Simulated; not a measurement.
## Ionisation potential and electron affinity of ZrSe2 (1T monolayer)

Aim: where the band edges of ZrSe2 (1T monolayer) lie below the vacuum, level by level.

Calculated with an electronic-structure code; density functionals and G0W0, plane waves, PAW, Coulomb interaction cut off across the vacuum.

## 1. The structure

The cell holds 3 atoms: 1 Zr and 2 Se. Cell: a = 3.764 Å, b = 3.764 Å, c = 29.600 Å, α = 90.0°, β = 90.0°, γ = 120.0°. Vacuum lies along c.

The structure was relaxed with PBE-D3(BJ). The runs that relaxed it are not among those shown. The Coulomb interaction is cut off across the vacuum.

## 2. PBE, 6×6×1 mesh

Levels along a band path, at the cheap level, show where the edges lie and whether the meshes to come will hold them.

This step: DFT, PBE, plane waves, PAW; PAW set soft_1.

Contents of input.yaml:

```yaml
crystal:
  lattice:
    - [3.7636577086, 0.0, 0.0]
    - [-1.8818288543, 3.2594231868, 0.0]
    - [0.0, 0.0, 29.6]
  atoms:
    - { symbol: Zr, position: [0.0, 0.0, 0.5] }
    - { symbol: Se, position: [0.3333333333, 0.6666666667, 0.5536515702] }
    - { symbol: Se, position: [0.6666666667, 0.3333333333, 0.4463484298] }
  periodic: [true, true, false]
kpoints:
  mp_grid: { grid: [6, 6, 1] }
  band_path:
    path:
      - [0, 0, 0]
      - [0.5, 0, 0]
      - [0.3333333333333, 0.3333333333333, 0]
      - [0, 0, 0]
    npoints: 10
hamiltonian:
  xc: pbe
  pseudopotentials: { kind: paw, paw: { folder: soft_1 } }
scf:
  occupations: { method: fermi_dirac, width: 0.02 }
  n_extra_bands: 5
output:
  eigenvalues: true
  write_density: true
  write_potential: true
  elf: true
  volumetric_format: npy
```

Run with:

```sh
dft run input.yaml --threads 8 --pin off --max-ram 17510MiB --backend cpu --events-out ev --progress --plain --runs-dir out
```

Numbers of over 12 decimals in the logs are rounded to 6 here.

What it wrote:

```text
scf.n_extra_bands = 5 over 22 filled bands (N_el = 44.0): the run solves 27 bands
Engine: dft, aarch64-unknown-linux-gnu
Pseudopotentials: kind: paw
Pseudopotential: Zr, paw, valence charge 12, recommended cutoff 420 eV (normal), soft_1/Zr.paw
Pseudopotential: Se, paw, valence charge 16, recommended cutoff 420 eV (normal), soft_1/Se.paw
Functional definition: PBE
  parameter kappa = 0.804
  parameter beta = 0.066725
  exchange = pbe_x(kappa = kappa, mu = beta*pi^2/3)
  correlation = pbe_c(beta = beta)
Crystal: 3 atoms, lattice volume = 363.114 Å³
Basis set: ecut = 420 eV, 7131 PW (Γ)
Bands: 27, of which v1, the nominal top of the filled ones, is band 22 counted from 1 (21 counted from 0)
Symmetry: 12 space group operations
Space group: P-3m1 (ITA 164), of the structure as read, at distance tolerance 7.1e-5 Å
k-points: 7 of 36
Non-local potential: Zr, projectors of the file, l = 0: 3, l = 1: 2, l = 2: 2, l = 3: 1
Non-local potential: Se, projectors of the file, l = 0: 2, l = 1: 2, l = 2: 3, l = 3: 1
PAW form: soft (Blöchl's): semilocal exchange-correlation on the pseudo side does not see the compensation charge
PAW one-centre angular grid: Zr, 590 points (default); XC on 64 Gauss nodes
PAW one-centre angular grid: Se, 590 points (default); XC on 64 Gauss nodes
Initial density: superposition of atomic densities (neutral atoms: chi_scale 0, normalization atom)
Initial wavefunctions: pseudopotential atomic-orbital guess
Functional: x = pbe(κ = 0.804, μ = 0.219515), c = pbe(β = 0.066725)
SCF iter   1: F=—  HF=-15126.574140 eV  |F-HF|=—  |Δ(HF+E_count)|=         —  Δρ=1.76e-2  dr2=1.74e0  ethr=3.10e-3  ⟨swp⟩=13.7  Hψ=1173  notcnv=0
preconditioner: auto → Resta (q_TF=auto, 1.919 Å⁻¹)  ε∞=1.9  [insulator: Δε(μ)=1.007 eV  Ē_g=8.370 eV  σ=0.020 eV  W_gap=1.00  n_scr=18 (ndim 8)  ℏωp=7.8 eV  f_vac=0.761  D(μ)=0.00/eV (n_scr^D=0)  ε∞_Penn≈1.9  vacuum switching on, ρ_ref=5.1e-3 e/Å³]
SCF iter   2: F=—  HF=-15126.124669 eV  |F-HF|=—  |Δ(HF+E_count)|=   4.49e-1  Δρ=7.49e-3  dr2=3.18e-1  ethr=3.10e-3  ⟨swp⟩=4.0  Hψ=434  notcnv=0  defer=6
SCF iter   3: F=—  HF=-15126.099529 eV  |F-HF|=—  |Δ(HF+E_count)|=   2.51e-2  Δρ=4.74e-3  dr2=1.54e-1  ethr=7.23e-4  ⟨swp⟩=3.6  Hψ=346  notcnv=0  defer=6
SCF iter   4: F=—  HF=-15126.078624 eV  |F-HF|=—  |Δ(HF+E_count)|=   2.09e-2  Δρ=1.82e-3  dr2=9.45e-3  ethr=3.50e-4  ⟨swp⟩=3.4  Hψ=346  notcnv=0  defer=6
SCF iter   5: F=—  HF=-15126.079278 eV  |F-HF|=—  |Δ(HF+E_count)|=   6.54e-4  Δρ=2.92e-4  dr2=4.63e-4  ethr=2.15e-5  ⟨swp⟩=3.6  Hψ=355  notcnv=0  defer=5
SCF iter   6: F=—  HF=-15126.079337 eV  |F-HF|=—  |Δ(HF+E_count)|=   5.83e-5  Δρ=1.21e-4  dr2=2.92e-5  ethr=1.05e-6  ⟨swp⟩=3.1  Hψ=389  notcnv=0  defer=5
SCF iter   7: F=—  HF=-15126.079336 eV  |F-HF|=—  |Δ(HF+E_count)|=   4.86e-7  Δρ=2.54e-5  dr2=1.66e-6  ethr=6.64e-8  ⟨swp⟩=3.1  Hψ=315  notcnv=0  defer=5
SCF iter   8: F=—  HF=-15126.079336 eV  |F-HF|=—  |Δ(HF+E_count)|=   1.56e-7  Δρ=7.09e-6  dr2=1.17e-7  ethr=3.78e-9  ⟨swp⟩=3.1  Hψ=321  notcnv=0  defer=5
SCF iter   9: F=-15126.079336 eV  HF=-15126.079336 eV  |F-HF|=6.21e-9  |Δ(HF+E_count)|=   9.43e-9  Δρ=8.31e-7  dr2=4.65e-9  ethr=2.27e-10  ⟨swp⟩=11.3  Hψ=715  notcnv=0
SCF 1 converged in 9 iterations: F = -15126.079336 eV  dr2 = 4.65e-9
[...]
NSCF: frozen V_eff on 31 k-points
WARN: The output density's exchange-correlation potential varies sharply where the density is thin. Do not read a vacuum level from v_tot or v_xc, or from such a field of the output density. On a cell that repeats whose density bears no net charge and no dipole along the vacuum's axis use v_es (v_loc + v_h of the components); under efield.dipole_correction with no amplitude use v_es + v_field, which holds any externa [...]
SCF converged after 9 iterations
Free energy (F): -15126.079336 eV
Harris-Foulkes:  -15126.079336 eV  (|F-HF|=6.21e-9)
Internal energy: -15126.079333 eV  (E = F + TS)
E sigma→0 (E₀):  -15126.079335 eV
Entropy (-TS):   -0.000003 eV (-0.001 meV/atom)
Fermi energy:    -5.342320 eV
--- Per-component energies (eV) ---
  E_band       = -1522.487326
  E_kinetic    = 537.204580
  E_local      = -88078.475421  (includes V_loc(G=0)·N_el)
  E_nonlocal   = -636.261801
  E_hartree    = 43744.622342
  E_xc         = -325.814853
  E_vxc        = -364.609964  (∫ρ·V_xc dr)
  E_paw        = -7223.280308  (= ΣΔE_a)
  E_vpaw       = -469.583091  (= ΣTr[D̂ρ^β])
  E_aug_tail   = -0.000783  (compensation charges beyond the density's cutoff)
  E_ewald      = 36855.926911
  E_smearing   = -0.000003  (= −TS)
  E_closure    = -0.000000  (closes the sum)
  Σ components = -15126.079336   (vs F -15126.079336, Δ=0.00e0)
--- Band table (eV; the first three rows and the last of 7) ---
  k-point 0: bands = [... 18 lower, -8.0573, -6.7532, -5.5383, -5.5383, -4.4470, -4.4470, -3.9018, -1.0521, ... 1 higher]
  k-point 1: bands = [... 18 lower, -7.9445, -7.1724, -6.3167, -6.2182, -4.5027, -3.6889, -3.4027, -1.9485, ... 1 higher]
  k-point 2: bands = [... 18 lower, -8.2987, -7.9174, -6.7568, -6.6176, -4.9536, -3.1006, -2.8459, -1.2781, ... 1 higher]
  k-point 6: bands = [... 18 lower, -9.0228, -7.7191, -7.7191, -7.5742, -3.6659, -3.1293, -3.1293, -1.1247, ... 1 higher]
```

Wall time 1.8 s (8 threads of Arm Neoverse V1, shared host); peak memory 0.72 GiB.

Reading the cycles: dr2 is the Hartree energy of the density residual (eV), the measure of convergence; HF is the Harris–Foulkes estimate of the energy, which meets the free energy F at convergence.

Numbers from this step:

| Property | Result |
| --- | --- |
| filled bands | 22 |
| gap | 0.4000 eV |
| valence top at | Γ |
| conduction bottom at | M |
| least direct gap | 1.091 eV |
| cell height | 29.60 Å |
| thickness between outer atoms | 3.176 Å |
| ionisation potential (top face) | 5.538 eV |
| electron affinity (top face) | 5.138 eV |

The gap is indirect, with the least direct gap 0.69 eV higher.

Table of planar mean of the electrostatic potential energy by height above the sheet's middle:

height above the sheet's middle (Å), planar mean of the electrostatic potential energy (eV) and a bar from the least value:
```
       -5        0.0 ##############################
       -4        0.0 ##############################
       -3       -0.6 #############################
       -2       -6.4 ###################
       -1       -9.9 #############
        0      -17.7 
        1       -9.9 #############
        2       -6.4 ###################
        3       -0.6 #############################
        4        0.0 ##############################
        5        0.0 ##############################
```

## 3. HSE06, 6×6×1 mesh

HSE06 mixes in a quarter of exact exchange at short range. Exchange couples all pairs of k points, which makes a full band path dear, so levels are read on the mesh and at chosen points.

This step: DFT, HSE06, plane waves, PAW; PAW set soft_1.

Contents of input.yaml:

```yaml
crystal:
  lattice:
    - [3.7636577086, 0.0, 0.0]
    - [-1.8818288543, 3.2594231868, 0.0]
    - [0.0, 0.0, 29.6]
  atoms:
    - { symbol: Zr, position: [0.0, 0.0, 0.5] }
    - { symbol: Se, position: [0.3333333333, 0.6666666667, 0.5536515702] }
    - { symbol: Se, position: [0.6666666667, 0.3333333333, 0.4463484298] }
  periodic: [true, true, false]
kpoints:
  mp_grid: { grid: [6, 6, 1] }
  band_path:
    path: [[0.0, 0.0, 0.0], [0.5, 0.0, 0.0], [0.3333333333, 0.3333333333, 0.0]]
    npoints: 1
hamiltonian:
  xc: hse06
  pseudopotentials: { kind: paw, paw: { folder: soft_1 } }
scf:
  occupations: { method: fixed }
  n_extra_bands: 5
output:
  eigenvalues: true
```

What it wrote:

```text
[...]
davidson cushion auto → on  (no smearing: the cushion is to keep the highest requested band from converging to the state above it; pin scf.eigensolver.cushion to override)
Crystal: 3 atoms, lattice volume = 363.114 Å³
Basis set: ecut = 420 eV, 7131 PW (Γ)
Bands: 27, of which v1, the nominal top of the filled ones, is band 22 counted from 1 (21 counted from 0)
[... 1 set-up line left out ...]
[...]
k-points: 7 of 36
[...]
iter 1 solved again at ethr=4.02e-3 eV; its pass at ethr=1.00e-1 eV (dr2=1.77e0 eV) is discarded
[...]
SCF iter   7: F=-15126.081346 eV  HF=-15126.081349 eV  |F-HF|=3.44e-6  |Δ(HF+E_count)|=   1.84e-5  Δρ=3.58e-5  dr2=5.56e-6  ethr=1.63e-7  ⟨swp⟩=4.0  Hψ=558  notcnv=0
SCF 1 stopped early in 7 iterations: F = -15126.081346 eV  dr2 = 5.56e-6
[...]
NSCF: frozen V_eff on 3 k-points
hybrid SCF converged: 2 outer / 11 inner (+7 warm-up), last move |dexx| = 1.06e-6 eV, tail = 7.07e-8 eV
Stability not checked: this state was not tested for a lower state beside it, because the functional holds exact exchange (a hybrid, or Hartree-Fock), whose exchange loop this test does not read (fock_operator; see scf.lower_state_search)
Free energy (F): -15131.694962 eV
Frozen-core exchange: fock
[...]
Internal energy: -15131.694962 eV  (E = F + TS)
E sigma→0 (E₀):  -15131.694962 eV
Fermi energy:    -6.088108 eV
[...]
--- Band table (eV; the first three rows and the last of 7) ---
  k-point 0: bands = [... 18 lower, -8.9050, -7.3972, -6.0881, -6.0881, -4.2327, -4.2327, -3.6000, -0.7970, ... 1 higher]
  k-point 1: bands = [... 18 lower, -8.7888, -7.8349, -6.9449, -6.7849, -4.3083, -3.4261, -3.0841, -1.7042, ... 1 higher]
  k-point 2: bands = [... 18 lower, -9.1367, -8.7583, -7.4417, -7.2890, -4.8122, -2.7206, -2.4429, -0.9725, ... 1 higher]
  k-point 6: bands = [... 18 lower, -9.9730, -8.5187, -8.5187, -8.4013, -3.3368, -2.7660, -2.7660, -0.8156, ... 1 higher]
  the weakly bound empty levels are not read free of the cell's end (exact_exchange)
```

It took 40 s on 8 threads; peak memory 5.2 GiB.

Numbers from this step:

| Item | Value |
| --- | --- |
| gap | 1.063 eV |
| valence top at | Γ |
| conduction bottom at | M |
| least direct gap | 1.855 eV |
| cell height | 29.60 Å |
| thickness between outer atoms | 3.176 Å |
| ionisation potential (top face) | 6.088 eV |
| electron affinity (top face) | 5.025 eV |
| exact-exchange fraction | 0.25 |

The gap stands +0.66 eV against PBE.

## 4. G0W0@PBE, 238 bands, 6×6×1 mesh

Now the one-shot GW correction: screening in the RPA, then the self-energy of the levels asked for. This step takes PAW set soft_1 files.

This step: G0W0 on PBE, plane waves, PAW; PAW set soft_1.

input.yaml: that of step 3 with these lines changed.

```diff
@@ -12,7 +12,4 @@
   mp_grid: { grid: [6, 6, 1] }
-  band_path:
-    path: [[0.0, 0.0, 0.0], [0.5, 0.0, 0.0], [0.3333333333, 0.3333333333, 0.0]]
-    npoints: 1
 hamiltonian:
-  xc: hse06
+  xc: pbe
   pseudopotentials: { kind: paw, paw: { folder: soft_1 } }
@@ -20,4 +17,7 @@
   occupations: { method: fixed }
-  n_extra_bands: 5
-output:
-  eigenvalues: true
+gw:
+  n_empty_bands: 216
+  ecut_chi: 41
+  qp_bands: [v2, c2]
+  qp_kpoints: band_edges
+  screening: { model: contour_deformation }
```

What it wrote:

```text
[...]
Crystal: 3 atoms, lattice volume = 363.114 Å³
Basis set: ecut = 420 eV, 7131 PW (Γ)
Bands: 27, of which v1, the nominal top of the filled ones, is band 22 counted from 1 (21 counted from 0)
[... 1 set-up line left out ...]
[...]
k-points: 7 of 36
[...]
1    24     -3.6889   -11.1090    -4.6044   -16.4785  0.6654    -2.8627    -2.9237  root
[...]
5    21     -7.6340   -17.0164     2.4026   -14.4367  0.6563    -7.8136    -7.8112  root
     5    22     -7.0652   -17.1498     2.4439   -14.4921  0.6667    -7.2827    -7.2790  root
     5    23     -4.2848   -10.4125    -4.2214   -15.3225  0.6762    -3.5505    -3.5962  root
     5    24     -3.1894   -10.5236    -5.1484   -16.4599  0.6542    -2.3389    -2.4015  root
[key lines of the parts left out:]
SCF converged after 8 iterations
Free energy (F): -15126.079336 eV
Fermi energy:    -5.538266 eV
```

The job ended after 27 s (8 threads; peak memory 2.1 GiB).

This step gave:

* bands summed: 238
* plane waves in the screening matrix: 181
* G0W0 gap on the mesh: 1.112 eV
* k of the valence top: 0, 0, 0
* k of the conduction bottom: 0, -0.5, 0
* starting gap on the mesh: 0.4001 eV
* least direct G0W0 gap on the computed points: 1.933 eV

The gap on the mesh goes from 0.40 eV to 1.11 eV, a correction of +0.71 eV. Between the two edge states, bare exchange in place of the xc potential would open the gap by 6.25 eV, and correlation takes back 5.54 eV.

## 5. G0W0@PBE, 557 bands, 6×6×1 mesh

Another rung: the empty bands reach about as high as the screening cutoff, so the two stay in balance.

input.yaml: that of step 4 with these lines changed.

```diff
@@ -17,5 +17,6 @@
   occupations: { method: fixed }
+  convergence: { dr2_threshold: 1.0e-10 }
 gw:
-  n_empty_bands: 216
-  ecut_chi: 41
+  n_empty_bands: 535
+  ecut_chi: 75.0
   qp_bands: [v2, c2]
```

What it wrote:

```text
[...]
Crystal: 3 atoms, lattice volume = 363.114 Å³
Basis set: ecut = 420 eV, 7131 PW (Γ)
Bands: 27, of which v1, the nominal top of the filled ones, is band 22 counted from 1 (21 counted from 0)
[... 1 set-up line left out ...]
[...]
k-points: 7 of 36
[...]
1    24     -3.6889   -11.1091    -4.8402   -16.4785  0.6600    -3.1346    -3.1596  root
[...]
5    21     -7.6340   -17.0164     2.1860   -14.4367  0.6520    -8.0396    -8.0277  root
     5    22     -7.0652   -17.1498     2.2218   -14.4921  0.6606    -7.5183    -7.5010  root
     5    23     -4.2848   -10.4125    -4.4357   -15.3226  0.6707    -3.7918    -3.8104  root
     5    24     -3.1895   -10.5236    -5.3752   -16.4600  0.6481    -2.6033    -2.6284  root
[key lines of the parts left out:]
SCF converged after 10 iterations
Free energy (F): -15126.079336 eV
Fermi energy:    -5.538258 eV
```

It took 2.3 min on 8 threads; peak memory 5.5 GiB; 18 min of CPU time.

Numbers from this step:

| Item | Value |
| --- | --- |
| bands summed | 557 |
| plane waves in the screening matrix | 551 |
| G0W0 gap on the mesh | 1.203 eV |
| k of the valence top | 0, 0, 0 |
| k of the conduction bottom | 0, -0.5, 0 |
| starting gap on the mesh | 0.4000 eV |
| least direct G0W0 gap on the computed points | 2.008 eV |

Against the run with 6×6×1 mesh, 216 empty bands, screening to 41 eV, PAW set soft_1 files, the gap moves by +0.09 eV.

## 6. Edges on one scale

Energies in eV below the vacuum level of the top face. Times are wall times on 8 threads of Arm Neoverse V1, shared host, good to a factor of about two.

| level | mesh | ionisation potential | electron affinity | difference | time |
| --- | --- | --- | --- | --- | --- |
| PBE | 6×6×1 | 5.54 | 5.14 | 0.40 | 1.8 s |
| HSE06 | 6×6×1 | 6.09 | 5.03 | 1.06 | 40 s |
| G0W0@PBE, 238 bands | 6×6×1 | 5.59 | 4.48 | 1.11 | 27 s |
| G0W0@PBE, 557 bands | 6×6×1 | 5.88 | 4.68 | 1.20 | 2.3 min |

## 7. What came out

| Item | Value |
| --- | --- |
| PBE | IP 5.54 eV, EA 5.14 eV |
| HSE06 | IP 6.09 eV, EA 5.03 eV |
| G0W0@PBE, 557 bands (short of the band limit) | IP 5.88 eV, EA 4.68 eV |
| estimated G0W0 limit | IP 6.10 eV, EA 4.83 eV |
| known limits | not at the basis limit; coarse mesh for a sheet; no spin-orbit coupling |

In words: From 238 to 557 bands the ionisation potential grows by +0.29 eV while the gap changes by +0.09 eV. A line in one over the bands estimates limits of 6.10 eV and 4.83 eV. Against PBE, G0W0 at that limit moves the valence edge by −0.56 eV and the conduction edge by +0.31 eV. Absolute G0W0 levels, the valence edge above all, usually converge more slowly with bands than the gap, and all values hold for this one mesh. The mesh in the plane is coarse for a sheet; gap and any exciton binding can still move on denser ones. The many-body steps are scalar-relativistic: spin-orbit coupling is not in them.

[Paths, hosts, dates, memory and timing lines, banners, echoed tables and standing remarks are left out of the program output.]

[Logs are printed without paths, hosts, clocks, repeated set-up lines and the standing remarks that a program may print on its own settings, such as how far it seeks lower states.]

[Runs of the session that timed out or met a known fault of the program may be left out.]

[Cells called generated may have been cut or substituted from an entry of the Crystallography Open Database or the Materials Project.]

[Hosts, paths, dates, database ids (printed as entryN), source tags and the programs' standing remarks are cut or masked in the printed files.]
